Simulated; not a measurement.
# Fe(100) / 3 layers MgO / Cr(100) under bias

How much leaks through the barrier in Fe(100) / 3 layers MgO / Cr(100)?

Program: an electronic-structure code. Level of theory: plane-wave DFT, PBE+D3(BJ), PAW files, collinear spin; relaxation of a short slab with its lowest layers held; PAW set soft_1, in the first sound run; inputs show where later runs differ. Results are calculated unless marked as measured.

## 1. The structure

The cell holds 14 atoms: 4 Fe, 3 O, 3 Mg and 4 Cr. Its edges and angles: a = 2.866 Å, b = 2.866 Å, c = 32.305 Å, α = 90.0°, β = 90.0°, γ = 90.0°. It derives from MgO and Cr and Fe. Vacuum lies along c.

## 2. Relaxing the junction's middle

The distances at the junction aren't known in advance. A short slab of four layers a side finds them cheaply; its lowest layers are held. D3(BJ) dispersion is added in case the barrier binds weakly; it also acts between the metal's atoms, where it tends to overbind.

File input.yaml:

```yaml
crystal:
  lattice:
    - [2.8665, 0.0, 0.0]
    - [0.0, 2.8665, 0.0]
    - [0.0, 0.0, 32.3045996541]
  atoms:
    - { symbol: Fe, position: [0.5, 0.5, 0.1857320649], spin: 3.0 }
    - { symbol: Fe, position: [0.0, 0.0, 0.2300988119], spin: 3.0 }
    - { symbol: Fe, position: [0.5, 0.5, 0.2744655589], spin: 3.0 }
    - { symbol: Fe, position: [0.0, 0.0, 0.3188323059], spin: 3.0 }
    - { symbol: O, position: [0.0, 0.0, 0.3844957388] }
    - { symbol: Mg, position: [0.5, 0.5, 0.3844957388] }
    - { symbol: O, position: [0.5, 0.5, 0.4522310955] }
    - { symbol: Mg, position: [0.0, 0.0, 0.4522310955] }
    - { symbol: O, position: [0.0, 0.0, 0.5199664522] }
    - { symbol: Mg, position: [0.5, 0.5, 0.5199664522] }
    - { symbol: Cr, position: [0.0, 0.0, 0.5858631156] }
    - { symbol: Cr, position: [0.5, 0.5, 0.6310427113] }
    - { symbol: Cr, position: [0.0, 0.0, 0.676222307] }
    - { symbol: Cr, position: [0.5, 0.5, 0.7214019026] }
magnetization:
  spin_polarized: true
kpoints:
  mp_grid: { grid: [9, 9, 1] }
hamiltonian:
  xc: pbe
  dispersion: d3bj
  pseudopotentials: { kind: paw, paw: { folder: soft_1 } }
scf:
  occupations: { method: fermi_dirac, width: 0.1 }
relax:
  f_tol: 0.03
  max_steps: 80
  constraints: [{ sites: [0, 1] }]
output:
  write_potential: true
  write_density: true
  volumetric_format: npy
```

The run is started by

```console
> dft run input.yaml --threads 4 --pin off --max-ram 15360MiB --backend cpu --events-out ev --progress --plain --runs-dir out
```

Numbers of over 12 decimals in the logs are rounded to 6 here.

The program printed:

```text
Engine: dft, aarch64-unknown-linux-gnu
Pseudopotentials: kind: paw
Pseudopotential: Fe, paw, valence charge 16, recommended cutoff 420 eV (normal), soft_1/Fe.paw
Pseudopotential: O, paw, valence charge 6, recommended cutoff 420 eV (normal), soft_1/O.paw
Pseudopotential: Mg, paw, valence charge 10, recommended cutoff 420 eV (normal), soft_1/Mg.paw
Pseudopotential: Cr, paw, valence charge 14, recommended cutoff 420 eV (normal), soft_1/Cr.paw
Functional definition: PBE
  parameter kappa = 0.804
  parameter beta = 0.066725
  exchange = pbe_x(kappa = kappa, mu = beta*pi^2/3)
  correlation = pbe_c(beta = beta)
Crystal: 14 atoms, lattice volume = 265.441 Å³
Basis set: ecut = 420 eV, 5191 PW (Γ), exchange–correlation on 40×40×432 points (8 copies of the dense FFT grid, shifted against one another)
Bands: 108, of which v1, the nominal top of the filled ones, is band 84 counted from 1 (83 counted from 0)
Symmetry: 8 space group operations
Space group: P4mm (ITA 99), of the structure as read, at distance tolerance 6.4e-5 Å
Magnetic group: BNS 99.163 (UNI 823), of the structure as read, at distance tolerance 6.4e-5 Å
k-points: 15 of 81
Non-local potential: Fe, projectors of the file, l = 0: 3, l = 1: 2, l = 2: 3, l = 3: 1
Non-local potential: O, projectors of the file, l = 0: 2, l = 1: 2, l = 2: 1
Non-local potential: Mg, projectors of the file, l = 0: 3, l = 1: 2, l = 2: 1
Non-local potential: Cr, projectors of the file, l = 0: 3, l = 1: 2, l = 2: 3, l = 3: 1
PAW form: soft (Blöchl's): semilocal exchange-correlation on the pseudo side does not see the compensation charge
PAW one-centre angular grid: Fe, 590 points (default); XC on 64 Gauss nodes
PAW one-centre angular grid: O, 110 points (default); XC on 64 Gauss nodes
PAW one-centre angular grid: Mg, 110 points (default); XC on 64 Gauss nodes
PAW one-centre angular grid: Cr, 590 points (default); XC on 64 Gauss nodes
Initial density: superposition of atomic densities (neutral atoms: chi_scale 0, normalization atom)
Starting moments: Σ|m| = 12 μB on 4 of 14 sites
Initial wavefunctions: pseudopotential atomic-orbital guess
Functional: x = pbe(κ = 0.804, μ = 0.219515), c = pbe(β = 0.066725)
SCF iter   1: F=—  HF=-38923.556172 eV  |F-HF|=—  |Δ(HF+E_count)|=         —  Δρ=6.60e-2 (↑6.34e-2 ↓6.60e-2)  dr2=7.27e1  dr2_m=3.74e-1  M=11.291 μB ∫|m|=11.431 μB  β_m=0.30  ethr=3.10e-3  ⟨swp⟩=8.7  Hψ=14014  notcnv=0  defer=7
Mixer restart at iter 1: flushing history
preconditioner: auto → LDOS  [metal: Δε(μ)=0.008 eV  Ē_g=7.818 eV  σ=0.100 eV  W_gap=0.02  n_scr=76 (ndim 8)  ℏωp=20.4 eV  f_vac=0.369  D(μ)=12.86/eV (n_scr^D=114)]
spin=Collinear: LDOS preconditioning applied to the charge; magnetization (m = ρ↑ − ρ↓) channel mixes plain (no charge-response kernel on spin).
SCF iter   2: F=—  HF=-38912.842359 eV  |F-HF|=—  |Δ(HF+E_count)|=    1.07e1  Δρ=2.73e-2 (↑2.56e-2 ↓2.73e-2)  dr2=1.67e1  dr2_m=2.15e-1  M=11.293 μB ∫|m|=11.515 μB  β_m=0.38  ethr=3.10e-3  ⟨swp⟩=3.2  Hψ=7499  notcnv=0  defer=75
SCF iter   3: F=—  HF=-38912.857487 eV  |F-HF|=—  |Δ(HF+E_count)|=   1.51e-2  Δρ=1.08e-2 (↑8.63e-3 ↓1.08e-2)  dr2=1.44e0  dr2_m=5.35e-2  M=11.170 μB ∫|m|=11.507 μB  β_m=0.45  ethr=3.10e-3  ⟨swp⟩=2.9  Hψ=5668  notcnv=0  defer=61
SCF iter   4: F=—  HF=-38913.206368 eV  |F-HF|=—  |Δ(HF+E_count)|=   3.49e-1  Δρ=5.74e-3 (↑5.10e-3 ↓5.74e-3)  dr2=8.35e-1  dr2_m=1.88e-2  M=11.055 μB ∫|m|=11.459 μB  β_m=0.70  ethr=8.59e-4  ⟨swp⟩=2.6  Hψ=4826  notcnv=0  defer=62
SCF iter   5: F=—  HF=-38913.541009 eV  |F-HF|=—  |Δ(HF+E_count)|=   3.35e-1  Δρ=8.01e-3 (↑8.01e-3 ↓5.24e-3)  dr2=3.08e-1  dr2_m=1.38e-2  M=10.850 μB ∫|m|=11.331 μB  β_m=0.49  ethr=4.97e-4  ⟨swp⟩=2.7  Hψ=5386  notcnv=0  defer=60
SCF iter   6: F=—  HF=-38913.448842 eV  |F-HF|=—  |Δ(HF+E_count)|=   9.22e-2  Δρ=1.78e-3 (↑1.78e-3 ↓1.28e-3)  dr2=1.24e-2  dr2_m=3.38e-3  M=10.802 μB ∫|m|=11.320 μB  β_m=0.68  ethr=1.83e-4  ⟨swp⟩=2.5  Hψ=5472  notcnv=0  defer=59
SCF iter   7: F=—  HF=-38913.454802 eV  |F-HF|=—  |Δ(HF+E_count)|=         —  Δρ=1.73e-3 (↑1.73e-3 ↓1.24e-3)  dr2=2.02e-2  dr2_m=4.52e-3  M=10.715 μB ∫|m|=11.242 μB  β_m=0.68  ethr=7.40e-6  ⟨swp⟩=2.9  Hψ=5180  notcnv=0  defer=59
SCF iter   8: F=—  HF=-38913.453856 eV  |F-HF|=—  |Δ(HF+E_count)|=   9.46e-4  Δρ=7.46e-4 (↑7.46e-4 ↓3.97e-4)  dr2=2.96e-3  dr2_m=4.79e-4  M=10.717 μB ∫|m|=11.243 μB  β_m=0.74  ethr=7.40e-6  ⟨swp⟩=2.0  Hψ=4074  notcnv=0  defer=59
SCF iter   9: F=—  HF=-38914.533657 eV  |F-HF|=—  |Δ(HF+E_count)|=         —  Δρ=4.54e-2 (↑4.54e-2 ↓4.51e-2)  dr2=6.92e-2  dr2_m=4.98e0  M=10.734 μB ∫|m|=15.641 μB  β_m=0.74  ethr=1.76e-6  ⟨swp⟩=2.2  Hψ=4467  notcnv=0  defer=59
Mixer restart at iter 9: flushing history
SCF iter  10: F=—  HF=-38914.472028 eV  |F-HF|=—  |Δ(HF+E_count)|=   6.16e-2  Δρ=3.51e-2 (↑3.51e-2 ↓3.45e-2)  dr2=1.04e-1  dr2_m=2.95e0  M=10.817 μB ∫|m|=18.044 μB  β_m=0.40  ethr=1.76e-6  ⟨swp⟩=4.1  Hψ=8246  notcnv=0  defer=59
SCF iter  11: F=—  HF=-38914.182791 eV  |F-HF|=—  |Δ(HF+E_count)|=   2.89e-1  Δρ=5.24e-3 (↑5.24e-3 ↓5.22e-3)  dr2=3.72e-2  dr2_m=6.29e-2  M=10.949 μB ∫|m|=19.745 μB  β_m=0.70  ethr=1.76e-6  ⟨swp⟩=4.1  Hψ=9400  notcnv=0  defer=53
SCF iter  12: F=—  HF=-38914.198240 eV  |F-HF|=—  |Δ(HF+E_count)|=   1.54e-2  Δρ=4.86e-3 (↑4.86e-3 ↓4.75e-3)  dr2=2.20e-2  dr2_m=5.00e-2  M=10.957 μB ∫|m|=20.136 μB  β_m=0.78  ethr=1.76e-6  ⟨swp⟩=3.0  Hψ=7303  notcnv=0  defer=53
SCF iter  13: F=—  HF=-38914.193967 eV  |F-HF|=—  |Δ(HF+E_count)|=   4.27e-3  Δρ=3.93e-3 (↑3.93e-3 ↓3.67e-3)  dr2=1.32e-2  dr2_m=3.23e-2  M=10.931 μB ∫|m|=20.018 μB  β_m=0.61  ethr=1.76e-6  ⟨swp⟩=3.0  Hψ=7217  notcnv=0  defer=53
SCF iter  14: F=—  HF=-38914.187806 eV  |F-HF|=—  |Δ(HF+E_count)|=   6.16e-3  Δρ=1.07e-3 (↑1.05e-3 ↓1.07e-3)  dr2=4.04e-4  dr2_m=2.68e-3  M=10.953 μB ∫|m|=20.217 μB  β_m=0.62  ethr=1.76e-6  ⟨swp⟩=2.4  Hψ=6290  notcnv=0  defer=53
SCF iter  15: F=—  HF=-38914.187396 eV  |F-HF|=—  |Δ(HF+E_count)|=   4.09e-4  Δρ=2.36e-4 (↑2.36e-4 ↓1.94e-4)  dr2=3.82e-4  dr2_m=9.88e-5  M=10.949 μB ∫|m|=20.273 μB  β_m=0.73  ethr=2.41e-7  ⟨swp⟩=3.0  Hψ=6470  notcnv=0  defer=53
SCF iter  16: F=—  HF=-38914.187414 eV  |F-HF|=—  |Δ(HF+E_count)|=   1.75e-5  Δρ=3.35e-4 (↑3.35e-4 ↓3.01e-4)  dr2=4.62e-5  dr2_m=2.37e-4  M=10.952 μB ∫|m|=20.256 μB  β_m=0.66  ethr=2.28e-7  ⟨swp⟩=2.0  Hψ=4433  notcnv=0  defer=53
SCF iter  17: F=—  HF=-38914.187386 eV  |F-HF|=—  |Δ(HF+E_count)|=   2.73e-5  Δρ=1.26e-4 (↑1.26e-4 ↓1.19e-4)  dr2=3.94e-6  dr2_m=3.60e-5  M=10.952 μB ∫|m|=20.266 μB  β_m=0.69  ethr=2.75e-8  ⟨swp⟩=2.3  Hψ=5429  notcnv=0  defer=53
[...]
preconditioner: auto → LDOS  [metal: Δε(μ)=0.017 eV  Ē_g=6.858 eV  σ=0.100 eV  W_gap=0.04  n_scr=20 (ndim 8)  ℏωp=20.4 eV  f_vac=0.390  D(μ)=8.08/eV (n_scr^D=60)]
spin=Collinear: LDOS preconditioning applied to the charge; magnetization (m = ρ↑ − ρ↓) channel mixes plain (no charge-response kernel on spin).
SCF iter   2: F=—  HF=-38914.577290 eV  |F-HF|=—  |Δ(HF+E_count)|=   8.50e-6  Δρ=8.97e-5 (↑7.78e-5 ↓8.97e-5)  dr2=3.25e-5  dr2_m=1.39e-5  M=10.695 μB ∫|m|=18.548 μB  β_m=0.52  ethr=9.79e-8  ⟨swp⟩=2.1  Hψ=4903  notcnv=0  defer=66
SCF iter   3: F=—  HF=-38914.577295 eV  |F-HF|=—  |Δ(HF+E_count)|=   5.58e-6  Δρ=4.51e-5 (↑4.50e-5 ↓4.51e-5)  dr2=2.60e-6  dr2_m=4.08e-6  M=10.695 μB ∫|m|=18.548 μB  β_m=0.62  ethr=1.93e-8  ⟨swp⟩=2.1  Hψ=4396  notcnv=0  defer=66
SCF iter   4: F=—  HF=-38914.577298 eV  |F-HF|=—  |Δ(HF+E_count)|=   2.71e-6  Δρ=1.48e-5 (↑1.48e-5 ↓1.04e-5)  dr2=1.58e-6  dr2_m=2.16e-7  M=10.695 μB ∫|m|=18.547 μB  β_m=0.60  ethr=1.54e-9  ⟨swp⟩=3.0  Hψ=6754  notcnv=0  defer=66
SCF iter   5: F=—  HF=-38914.577298 eV  |F-HF|=—  |Δ(HF+E_count)|=   7.00e-8  Δρ=6.33e-6 (↑6.33e-6 ↓5.03e-6)  dr2=1.03e-7  dr2_m=5.42e-8  M=10.695 μB ∫|m|=18.547 μB  β_m=0.62  ethr=9.40e-10  ⟨swp⟩=2.0  Hψ=5429  notcnv=0  defer=66
SCF iter   6: F=—  HF=-38914.577298 eV  |F-HF|=—  |Δ(HF+E_count)|=   3.58e-8  Δρ=3.17e-6 (↑3.17e-6 ↓2.78e-6)  dr2=3.97e-8  dr2_m=1.62e-8  M=10.695 μB ∫|m|=18.547 μB  β_m=0.61  ethr=6.13e-11  ⟨swp⟩=3.0  Hψ=6096  notcnv=0  defer=66
SCF iter   7: F=-38914.577298 eV  HF=-38914.577298 eV  |F-HF|=4.52e-8  |Δ(HF+E_count)|=   3.54e-9  Δρ=2.17e-6 (↑1.10e-6 ↓2.17e-6)  dr2=4.79e-8  dr2_m=2.48e-9  M=10.695 μB ∫|m|=18.547 μB  ethr=2.37e-11  ⟨swp⟩=7.7  Hψ=21072  notcnv=0
WARN: dispersion: an atom stands within reach of a switch of its C6 between two reference coordination numbers of its element: through that C6 alone, e_disp changes by 0.025 eV or more while the distances to its neighbours run over a stretch of 0.05 Å that contains this geometry (sites counted from 0 in the run's list of atoms or, in a supercell that it derives, in that cell's: here a list of 14) — site 0 (Fe): coordination number 5.337 (about 4.86 to 5.82 with every neighbour 0.05 Å farther or nearer), switch near 5.393 between the references 1.648 (weight 0.97) and 9.138 (weight 0.03), e_disp changing by some 0.15 eV. [rest of the remark cut]
SCF 10 converged in 7 iterations: F = -38914.577298 eV  dr2 = 4.79e-8
relax step  10: F+E_penalty+E_count = -38914.57729804 eV  Δ(F+E_penalty+E_count) = -3.971e-5 eV  max|allowed force component| = 6.240e-3 eV/Å  Δτ_max = 0.0036 Å  (7 SCF iters, accepted)
NSCF: frozen V_eff on 15 k-points
the band table was solved once a step of the walk had ended and its energy, with any forces and stress, was formed, with the checks that follow a solve (15919 applications of the Hamiltonian). They found nothing against the state; the energy, forces and stress were not computed again (output.eigenvalues in the input reference)
WARN: The output density's exchange-correlation potential varies sharply where the density is thin. Do not read a vacuum level from v_tot or v_xc, or from such a field of the output density. On a cell that repeats whose density bears no net charge and no dipole along the vacuum's axis use v_es (v_loc + v_h of the components); under efield.dipole_correction with no amplitude use v_es + v_field, which holds any externa [...]
an SCF from ferrimagnetic starting moments (-3.03, -3.00, -3.00, -3.00, 0.00, 0.00, 0.00, 0.00, 0.00, 0.00, -1.96, 1.29, -1.53, 2.37 Bohr magnetons, atom by atom) was not made, so that it is not known whether that order lies lower: the deck asks for what bars it, or types moments that do (magnetization.spin_polarized, in the input reference, names some of the keys), or the run goes by scf.lower_state_search: light, the default, which as a rule tries one only behind a close that has lost an order of both signs, or on which an open d or half-filled 4f shell of a PAW file has lost a moment that was set nearer to Hund's than to what is left; [rest of the remark cut]
SCF converged after 7 iterations
Magnetization: 10.6948 μB (89.3474 up, 78.6526 down)
Absolute magnetization: 18.5481 μB (∫|ρ↑−ρ↓|, with the PAW one-centre terms)
Spin contamination: 2.6531 ħ² per cell (⟨S²⟩ above its minimum at these occupations)
Per-site moments (μB) at R_I (Å): [(2.956692, 1.024016), (2.491086, 1.024016), (2.421788, 0.990148), (2.519208, 0.891204), (0.026256, 0.837846), (-0.00453584, 0.837846), (-2.0893213188938672e-5, 0.836396), (0.000720583, 0.836396), (-0.029113, 0.836112), (-0.000761501, 0.836112), (-1.647674, 0.856139), (1.168113, 0.979680), (-1.406148, 0.988570), (2.171046, 0.988570)]
Free energy (F): -38914.577298 eV
Harris-Foulkes:  -38914.577298 eV  (|F-HF|=4.52e-8)
Internal energy: -38914.311373 eV  (E = F + TS)
E sigma→0 (E₀):  -38914.444336 eV
Entropy (-TS):   -0.265925 eV (-18.995 meV/atom)
Fermi energy:    7.447792 eV
--- Per-component energies (eV) ---
  E_band       = -3876.385796
  E_kinetic    = 3261.225286
  E_local      = -293728.128802  (includes V_loc(G=0)·N_el)
  E_nonlocal   = 2086.322277
  E_hartree    = 144349.631735
  E_xc         = -1203.192256
  E_vxc        = -1538.670170  (∫ρ·V_xc dr)
  E_paw        = -11804.870756  (= ΣΔE_a)
  E_vpaw       = -2656.452723  (= ΣTr[D̂ρ^β])
  E_aug_tail   = 0.000956  (compensation charges beyond the density's cutoff)
  E_ewald      = 118129.233410
  E_disp       = -4.533222  (pairwise vdW)
  E_smearing   = -0.265925  (= −TS)
  E_closure    = -0.000000  (closes the sum)
  Σ components = -38914.577298   (vs F -38914.577298, Δ=0.00e0)
--- Forces (eV/Å), atoms counted from 1 ---
  atom   1  Fe     0.00000000     0.00000000    -0.37957510
  atom   2  Fe    -0.00000000     0.00000000     0.38053678
  atom   3  Fe    -0.00000000     0.00000000    -0.00234339
  atom   4  Fe    -0.00000000     0.00000000     0.00236605
  atom   5  O     -0.00000000     0.00000000    -0.00237149
  atom   6  Mg    -0.00000000     0.00000000    -0.00486118
  atom   7  O      0.00000000     0.00000000     0.00491367
  atom   8  Mg     0.00000000     0.00000000     0.00358904
  atom   9  O      0.00000000     0.00000000    -0.00623971
  atom  10  Mg     0.00000000     0.00000000     0.00034522
  atom  11  Cr     0.00000000     0.00000000     0.00029274
  atom  12  Cr    -0.00000000     0.00000000     0.00239242
  atom  13  Cr    -0.00000000     0.00000000     0.00055146
  atom  14  Cr     0.00000000     0.00000000     0.00039953
  max |Σ_I F_I| component: 3.95e-6 eV/Å
--- Band table (eV; the first three rows and the last of 30) ---
  k-point 0 ↑: bands = [... 80 lower, 6.4760, 6.5419, 6.5446, 6.5446, 6.5718, 6.5718, 6.6140, 6.8107, ... 20 higher]
  k-point 1 ↑: bands = [... 80 lower, 6.2829, 6.3201, 6.3708, 6.3887, 6.4579, 6.6931, 6.7018, 6.9612, ... 20 higher]
  k-point 2 ↑: bands = [... 80 lower, 6.0225, 6.1729, 6.2696, 6.2758, 6.3827, 6.5453, 6.5962, 6.7885, ... 20 higher]
  k-point 14 ↓: bands = [... 80 lower, 8.4568, 8.6171, 8.6246, 8.7290, 8.7352, 8.8003, 8.9248, 9.0004, ... 20 higher]
--- Relaxed structure (10 steps of the walk, 10 accepted, 0 SCFs on fresh bases) ---
  F+E_penalty+E_count = -38914.57729804 eV   max|allowed force component| = 6.240e-3 eV/Å
  atoms:
    - { symbol: Fe, position: [0.500000, 0.500000, 0.185732] }
    - { symbol: Fe, position: [0.0, 0.0, 0.230099] }
    - { symbol: Fe, position: [0.500000, 0.500000, 0.276422] }
    - { symbol: Fe, position: [0, 0.0, 0.316225] }
    - { symbol: O, position: [0, 0.0, 0.383104] }
    - { symbol: Mg, position: [0.500000, 0.500000, 0.379053] }
    - { symbol: O, position: [0.500000, 0.500000, 0.449549] }
    - { symbol: Mg, position: [0, 0.0, 0.447895] }
    - { symbol: O, position: [0, 0.0, 0.515541] }
    - { symbol: Mg, position: [0.500000, 0.500000, 0.515793] }
    - { symbol: Cr, position: [0, 0.0, 0.579789] }
    - { symbol: Cr, position: [0.500000, 0.500000, 0.618105] }
    - { symbol: Cr, position: [0, 0.0, 0.666742] }
    - { symbol: Cr, position: [0.500000, 0.500000, 0.706323] }
```

The job ended after 5.8 min (4 threads of Arm Neoverse V1, shared host; peak memory 1.3 GiB; 23 min of CPU time).

Step by step:

| step | energy less that of the first step (eV) | largest force component (eV/Å) |
| --- | --- | --- |
| 1 | 0.0000 | 2.4830 |
| 2 | -0.2169 | 0.8116 |
| 3 | -0.3187 | 0.4763 |
| 4 | -0.3765 | 0.6311 |
| 5 | -0.3824 | 0.2377 |
| 6 | -0.3865 | 0.1013 |
| 7 | -0.3878 | 0.1919 |
| 8 | -0.3895 | 0.0787 |
| 9 | -0.3899 | 0.0302 |
| 10 | -0.3899 | 0.0062 |

Forces are held to the 8 operations that the run works with; a distortion that breaks them can't arise in this run.

The atoms that moved most (Å):

| atom | dx | dy | dz | length |
| --- | --- | --- | --- | --- |
| Cr14 | 0.000 | 0.000 | -0.487 | 0.487 |
| Cr12 | 0.000 | 0.000 | -0.418 | 0.418 |
| Cr13 | 0.000 | 0.000 | -0.306 | 0.306 |
| Cr11 | 0.000 | 0.000 | -0.196 | 0.196 |
| Mg6 | 0.000 | 0.000 | -0.176 | 0.176 |
| O9 | 0.000 | 0.000 | -0.143 | 0.143 |
| Mg8 | 0.000 | 0.000 | -0.140 | 0.140 |
| Mg10 | 0.000 | 0.000 | -0.135 | 0.135 |

Numbers from this step:

```yaml
free_energy: -38914.5773 eV
energy_at_zero_smearing: -38914.4443 eV
fermi_energy: 7.448 eV
magnetization: 10.69 μB
absolute_magnetization: 18.55 μB
```

The largest force component on a free atom ends at 0.0062 eV/Å, under the tolerance of 0.03, after 10 steps.

[end of part 1 of 2]

[Logs are printed without paths, hosts, clocks, repeated set-up lines and the standing remarks that a program may print on its own settings, such as how far it seeks lower states.]

[Hosts, paths, dates, database ids (printed as entryN), source tags and the programs' standing remarks are cut or masked in the printed files.]
